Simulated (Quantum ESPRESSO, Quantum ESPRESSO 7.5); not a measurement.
# ZrN(001), 4 layers against a metal electrode: a series in the charge of the slab

Aim: how the results for ZrN(001), 4 layers against a metal electrode change with the charge of the slab.

Main program and level: Quantum ESPRESSO 7.5; plane-wave DFT, PBE, GBRV ultrasoft pseudopotentials.

## Step 1: The structure

Symmetry: Fm-3m, No. 225, cubic system. The conventional cell has a = 4.600 Å, b = 4.600 Å, c = 4.600 Å, α = 90.00°, β = 90.00°, γ = 90.00°. Nearest to Zr lie 6 N at 2.30 Å. Nearest to N lie 6 Zr at 2.30 Å. Farther neighbours and most contacts between anions are not listed.

Structure file:

```cif
data_structure
_symmetry_space_group_name_H-M 'Fm-3m'
_symmetry_Int_Tables_number 225
_cell_length_a 4.6000
_cell_length_b 4.6000
_cell_length_c 4.6000
_cell_angle_alpha 90.000
_cell_angle_beta 90.000
_cell_angle_gamma 90.000
_cell_volume 97.34
loop_
_atom_site_label
_atom_site_type_symbol
_atom_site_symmetry_multiplicity
_atom_site_Wyckoff_symbol
_atom_site_fract_x
_atom_site_fract_y
_atom_site_fract_z
_atom_site_occupancy
Zr1 Zr 4 a 0.00000 0.00000 0.00000 1
N1 N 4 b 0.00000 0.50000 0.00000 1
```

Set-up: The slab is relaxed neutral, then held. ESM with bc3: vacuum below and a metal electrode about 6 Å above the top atoms. Cold smearing of 0.02 Ry. Charges are set per cell from the starting area. The slabs take the lattice constants of the bulk relaxed by the same program.

Members 2, 3, 4.5, 6, 7 and 8 took the same steps and show in the table alone.

## Step 2: Variable-cell relaxation of the reference

The bulk crystal is relaxed in cell and atoms; the members are built on its lattice constants.

File ref.vc.in:

```
&control
  prefix = 'ref.vc'
  outdir = './out'
  pseudo_dir = './pseudo'
  nstep = 40
  forc_conv_thr = 0.0003
  calculation = 'vc-relax'
/
&system
  ibrav = 0
  nat = 4
  ntyp = 2
  ecutwfc = 50
  ecutrho = 250
  occupations = 'smearing'
  smearing = 'mv'
  degauss = 0.02
/
&electrons
  conv_thr = 1e-09
  mixing_beta = 0.4
  electron_maxstep = 120
/
&ions
/
&cell
  press_conv_thr = 0.3
/
ATOMIC_SPECIES
  Zr  91.2240  zr_pbe_v1.uspp.F.UPF
  N   14.0070  n_pbe_v1.2.uspp.F.UPF
CELL_PARAMETERS angstrom
  3.25269119345812 0.00000000000000 0.00000000000000
  0.00000000000000 3.25269119345812 0.00000000000000
  0.00000000000000 0.00000000000000 4.60000000000000
ATOMIC_POSITIONS crystal
  Zr  0.000000000000 0.000000000000 0.000000000000
  N   0.500000000000 0.500000000000 0.000000000000
  Zr  0.500000000000 0.500000000000 0.500000000000
  N   0.000000000000 0.000000000000 0.500000000000
K_POINTS automatic
  13 13 9 0 0 0
```

On the command line:

```bash
$ OMP_NUM_THREADS=1 mpirun -n 4 pw.x -nk 4 -in ref.vc.in > ref.vc.out
```

Output:

```text
Program PWSCF v.7.5 starts
[citation notice left out]

     Parallel version (MPI & OpenMP), running on       4 processor cores
     Number of MPI processes:                 4
     Threads/MPI process:                     1

     MPI processes distributed on     1 nodes
[...]
Current dimensions of program PWSCF are:
     Max number of different atomic species (ntypx) = 10
     Max number of k-points (npk) =  40000
     Max angular momentum in pseudopotentials (lmaxx) =  4
     Found identity + ( -0.5000 -0.5000 -0.5000) symmetry
     This is a supercell, fractional translations are disabled
     Message from routine setup:
     using ibrav=0 with symmetry is DISCOURAGED, use correct ibrav instead

     K-points division:     npool     =       4
     Subspace diagonalization in iterative solution of the eigenvalue problem:
     a serial algorithm will be used

     G-vector sticks info
     --------------------
     sticks:   dense  smooth     PW     G-vecs:    dense   smooth      PW
     Sum         749     593    185                21919    15679    2661

     Using Slab Decomposition

     bravais-lattice index     =            0
     lattice parameter (alat)  =       6.1467  a.u.
     unit-cell volume          =     328.4279 (a.u.)^3
     number of atoms/cell      =            4
     number of atomic types    =            2
     number of electrons       =        34.00
     number of Kohn-Sham states=           21
     kinetic-energy cutoff     =      50.0000  Ry
     charge density cutoff     =     250.0000  Ry
     scf convergence threshold =      1.0E-09
     mixing beta               =       0.4000
     number of iterations used =            8  plain     mixing
     energy convergence thresh.=      1.0E-04
     force convergence thresh. =      3.0E-04
     press convergence thresh. =      3.0E-01
     Exchange-correlation= SLA  PW   PBE  PBE
                           (   1   4   3   4   0   0   0)
     nstep                     =           40

     celldm(1)=   6.146696  celldm(2)=   0.000000  celldm(3)=   0.000000
     celldm(4)=   0.000000  celldm(5)=   0.000000  celldm(6)=   0.000000

     crystal axes: (cart. coord. in units of alat)
               a(1) = (   1.000000   0.000000   0.000000 )
               a(2) = (   0.000000   1.000000   0.000000 )
               a(3) = (   0.000000   0.000000   1.414214 )

     reciprocal axes: (cart. coord. in units 2 pi/alat)
               b(1) = (  1.000000  0.000000  0.000000 )
               b(2) = (  0.000000  1.000000  0.000000 )
               b(3) = (  0.000000  0.000000  0.707107 )

     PseudoPot. # 1 for Zr read from file:
     ./pseudo/zr_pbe_v1.uspp.F.UPF
     Pseudo is Ultrasoft + core correction, Zval = 12.0
     Generated by new atomic code, or converted to UPF format
     Using radial grid of  887 points,  6 beta functions with:
                l(1) =   0
                l(2) =   0
                l(3) =   1
                l(4) =   1
                l(5) =   2
                l(6) =   2
     Q(r) pseudized with  6 coefficients,  rinner =    1.200   1.200   1.200
                                                       1.200   1.200

     PseudoPot. # 2 for N  read from file:
     ./pseudo/n_pbe_v1.2.uspp.F.UPF
     Pseudo is Ultrasoft + core correction, Zval =  5.0
     Generated by new atomic code, or converted to UPF format
     Using radial grid of  729 points,  4 beta functions with:
                l(1) =   0
                l(2) =   0
                l(3) =   1
                l(4) =   1
     Q(r) pseudized with  8 coefficients,  rinner =    0.900   0.900   0.900

     atomic species   valence    mass     pseudopotential
     Zr               12.00    91.22400     Zr( 1.00)
     N                 5.00    14.00700     N ( 1.00)

     16 Sym. Ops., with inversion, found

   Cartesian axes

     site n.     atom                  positions (alat units)
         1        Zr     tau(   1) = (   0.0000000   0.0000000   0.0000000  )
         2        N      tau(   2) = (   0.5000000   0.5000000   0.0000000  )
         3        Zr     tau(   3) = (   0.5000000   0.5000000   0.7071068  )
         4        N      tau(   4) = (   0.0000000   0.0000000   0.7071068  )

     number of k points=   140  Marzari-Vanderbilt smearing, width (Ry)=  0.0200

     Number of k-points >= 100: set verbosity='high' to print them.

     Dense  grid:    21919 G-vectors     FFT dimensions: (  32,  32,  45)

     Smooth grid:    15679 G-vectors     FFT dimensions: (  27,  27,  40)

     Estimated max dynamical RAM per process >      59.09 MB

     Estimated total dynamical RAM >     220.29 MB

     Check: negative core charge=   -0.000003

     Initial potential from superposition of free atoms

     starting charge      33.9957, renormalised to      34.0000

     negative rho (up, down):  1.190E-01 0.000E+00
     Starting wfcs are   34 randomized atomic wfcs

     total cpu time spent up to now is        1.6 secs

     per-process dynamical memory:    47.4 Mb

     Self-consistent Calculation

     iteration #  1     ecut=    50.00 Ry     beta= 0.40
     Davidson diagonalization with overlap
     ethr =  1.00E-02,  avg # of iterations =  2.0

     negative rho (up, down):  1.206E-01 0.000E+00

     total cpu time spent up to now is        2.5 secs

     total energy              =    -238.73693616 Ry
     estimated scf accuracy    <       1.19463534 Ry

     iteration #  2     ecut=    50.00 Ry     beta= 0.40
[...]
negative rho (up, down):  1.219E-01 0.000E+00

[...]
total energy              =    -239.07863354 Ry
     estimated scf accuracy    <       0.18628819 Ry

     iteration #  3     ecut=    50.00 Ry     beta= 0.40
[...]
negative rho (up, down):  1.249E-01 0.000E+00

[...]
total energy              =    -239.09937988 Ry
     estimated scf accuracy    <       0.01145312 Ry

     iteration #  4     ecut=    50.00 Ry     beta= 0.40
[...]
negative rho (up, down):  1.243E-01 0.000E+00

[...]
total energy              =    -239.09856580 Ry
     estimated scf accuracy    <       0.03863911 Ry

     iteration #  5     ecut=    50.00 Ry     beta= 0.40
[...]
negative rho (up, down):  1.242E-01 0.000E+00

[...]
total energy              =    -239.10349713 Ry
     estimated scf accuracy    <       0.00060150 Ry

     iteration #  6     ecut=    50.00 Ry     beta= 0.40
[...]
number of scf cycles    =   2
     number of bfgs steps    =   1

     enthalpy           old  =    -239.1037492692 Ry
     enthalpy           new  =    -239.1037992366 Ry

     CASE: enthalpy          _new < enthalpy          _old

     new trust radius        =       0.0018187531 bohr
     new conv_thr            =            1.0E-11 Ry

     new unit-cell volume =    327.04995 a.u.^3 (    48.46380 Ang^3 )
     density =      7.21116 g/cm^3

CELL_PARAMETERS (angstrom)
   3.246888452   0.000000000   0.000000000
   0.000000000   3.246888452   0.000000000
   0.000000000   0.000000000   4.597087292

ATOMIC_POSITIONS (crystal)
Zr               0.0000000000        0.0000000000        0.0000000000
N                0.5000000000        0.5000000000        0.0000000000
Zr               0.5000000000        0.5000000000        0.5000000000
N                0.0000000000        0.0000000000        0.5000000000

[...]
NEW-OLD atomic charge density approx. for the potential
     New effective cutoffs (rho, wfc):  250.58   50.18

     Check: negative core charge=   -0.000003

     negative rho (up, down):  1.241E-01 0.000E+00

     total cpu time spent up to now is       25.8 secs

     per-process dynamical memory:    69.5 Mb

     Self-consistent Calculation

     iteration #  1     ecut=    50.00 Ry     beta= 0.40
     Davidson diagonalization with overlap
     ethr =  1.00E-06,  avg # of iterations =  2.0

     Threshold (ethr) on eigenvalues was too large:
     Diagonalizing with lowered threshold

     Davidson diagonalization with overlap
     ethr =  7.50E-10,  avg # of iterations =  4.0

     negative rho (up, down):  1.241E-01 0.000E+00

     total cpu time spent up to now is       28.1 secs

     total energy              =    -239.10380286 Ry
     estimated scf accuracy    <       0.00000019 Ry

[...]
iteration #  8     ecut=    50.00 Ry     beta= 0.40
[...]
negative rho (up, down):  1.241E-01 0.000E+00

[...]
End of self-consistent calculation

     Number of k-points >= 100: set verbosity='high' to print the bands.

     the Fermi energy is    17.7371 ev

!    total energy              =    -239.10380287 Ry
     estimated scf accuracy    <          2.1E-13 Ry
     smearing contrib. (-TS)   =      -0.00025738 Ry
     internal energy E=F+TS    =    -239.10354549 Ry

     The total energy is F=E-TS. E is the sum of the following terms:
     one-electron contribution =     -10.28417072 Ry
     hartree contribution      =      26.47070652 Ry
     xc contribution           =     -46.63793623 Ry
     ewald contribution        =    -208.65214507 Ry

     convergence has been achieved in   8 iterations

     negative rho (up, down):  1.241E-01 0.000E+00

     Forces acting on atoms (cartesian axes, Ry/au):

     atom    1 type  1   force =     0.00000000    0.00000000    0.00000000
     atom    2 type  2   force =     0.00000000    0.00000000    0.00000000
     atom    3 type  1   force =     0.00000000    0.00000000    0.00000000
     atom    4 type  2   force =     0.00000000    0.00000000    0.00000000

     Total force =     0.000000     Total SCF correction =     0.000000

     Computing stress (Cartesian axis) and pressure

     negative rho (up, down):  1.241E-01 0.000E+00
          total   stress  (Ry/bohr**3)                   (kbar)     P=        0.04
  -0.00000104   0.00000000   0.00000000           -0.15        0.00        0.00
   0.00000000  -0.00000104   0.00000000            0.00       -0.15        0.00
   0.00000000   0.00000000   0.00000298            0.00        0.00        0.44

     Energy error            =      3.6E-06 Ry
     Gradient error          =      0.0E+00 Ry/Bohr
     Cell gradient error     =      4.4E-01 kbar

     number of scf cycles    =   3
     number of bfgs steps    =   2

     enthalpy           old  =    -239.1037992366 Ry
     enthalpy           new  =    -239.1038028748 Ry

     CASE: enthalpy          _new < enthalpy          _old

     new trust radius        =       0.0002961816 bohr
     new conv_thr            =            1.0E-11 Ry

     new unit-cell volume =    327.05792 a.u.^3 (    48.46498 Ang^3 )
     density =      7.21099 g/cm^3

CELL_PARAMETERS (angstrom)
   3.246795067   0.000000000   0.000000000
   0.000000000   3.246795067   0.000000000
   0.000000000   0.000000000   4.597463739

ATOMIC_POSITIONS (crystal)
Zr               0.0000000000        0.0000000000        0.0000000000
N                0.5000000000        0.5000000000        0.0000000000
Zr               0.5000000000        0.5000000000        0.5000000000
N                0.0000000000        0.0000000000        0.5000000000

[...]
NEW-OLD atomic charge density approx. for the potential
     New effective cutoffs (rho, wfc):  250.59   50.18

     Check: negative core charge=   -0.000003

     negative rho (up, down):  1.241E-01 0.000E+00

     total cpu time spent up to now is       35.4 secs

     per-process dynamical memory:    69.5 Mb

[...]
!    total energy              =    -239.10380293 Ry
[...]
Total force =     0.000000     Total SCF correction =     0.000000
[...]
Self-consistent Calculation

     iteration #  1     ecut=    50.00 Ry     beta= 0.40
     Davidson diagonalization with overlap
     c_bands:  1 eigenvalues not converged
     c_bands:  1 eigenvalues not converged
     c_bands:  1 eigenvalues not converged
     c_bands:  1 eigenvalues not converged
     ethr =  1.00E-06,  avg # of iterations = 15.5

     negative rho (up, down):  1.206E-01 0.000E+00

     total cpu time spent up to now is       44.5 secs

     total energy              =    -238.74962299 Ry
     estimated scf accuracy    <       1.17866098 Ry

[...]
iteration # 16     ecut=    50.00 Ry     beta= 0.40
[...]
negative rho (up, down):  1.241E-01 0.000E+00

[...]
End of self-consistent calculation

     Number of k-points >= 100: set verbosity='high' to print the bands.

     the Fermi energy is    17.7367 ev

!    total energy              =    -239.10379365 Ry
     estimated scf accuracy    <          1.9E-12 Ry
     smearing contrib. (-TS)   =      -0.00025723 Ry
     internal energy E=F+TS    =    -239.10353642 Ry

     The total energy is F=E-TS. E is the sum of the following terms:
     one-electron contribution =     -10.28649865 Ry
     hartree contribution      =      26.47124321 Ry
     xc contribution           =     -46.63784464 Ry
     ewald contribution        =    -208.65043634 Ry

     convergence has been achieved in  16 iterations

     negative rho (up, down):  1.241E-01 0.000E+00

     Forces acting on atoms (cartesian axes, Ry/au):

     atom    1 type  1   force =     0.00000000    0.00000000    0.00000000
     atom    2 type  2   force =     0.00000000    0.00000000    0.00000000
     atom    3 type  1   force =     0.00000000    0.00000000    0.00000000
     atom    4 type  2   force =     0.00000000    0.00000000    0.00000000

     Total force =     0.000000     Total SCF correction =     0.000000

     Computing stress (Cartesian axis) and pressure

     negative rho (up, down):  1.241E-01 0.000E+00
          total   stress  (Ry/bohr**3)                   (kbar)     P=       -0.00
  -0.00000027   0.00000000   0.00000000           -0.04        0.00        0.00
   0.00000000  -0.00000027   0.00000000            0.00       -0.04        0.00
   0.00000000   0.00000000   0.00000050            0.00        0.00        0.07

[...]
=------------------------------------------------------------------------------=
   JOB DONE.
=------------------------------------------------------------------------------=
```

Wall time 63 s (4 MPI ranks of AMD EPYC 9R14 (Zen 4), shared host); peak memory 0.42 GiB; 4.2 min of CPU time.

Relaxation path:

```tsv
step	energy less that of the first step (eV)	largest force (eV/Å)	volume (Å³)
1	0.0000	0.0000	48.67
2	-0.0007	0.0000	48.41
3	-0.0007	0.0000	48.46
4	-0.0007	0.0000	48.46
5	-0.0006	0.0000	48.46
```

```tsv
cell as run	before	after	change
a (Å)	3.253	3.247	-0.2 %
b (Å)	3.253	3.247	-0.2 %
c (Å)	4.600	4.597	-0.1 %
volume (Å³/atom)	12.17	12.12	-0.4 %
```

 The last row is no step: it is a fresh SCF in the final cell with a new plane-wave basis, +0 meV from the row before.

Numbers from this step:

| Item | Value |
| --- | --- |
| free energy | -3253.1728 eV |
| Fermi energy | 17.74 eV |

(Part 1 of 4 ends here.)

[Logs are printed without paths, hosts, clocks, repeated set-up lines and the standing remarks that a program may print on its own settings, such as how far it seeks lower states.]

[Hosts, paths, dates, database ids (printed as entryN), source tags and the programs' standing remarks are cut or masked in the printed files.]

[Maps of the electrostatic potential energy from the unnamed code leave out the sawtooth potential of an applied field or a dipole correction, so their vacuum need not be flat; planar profiles and work functions include it.]
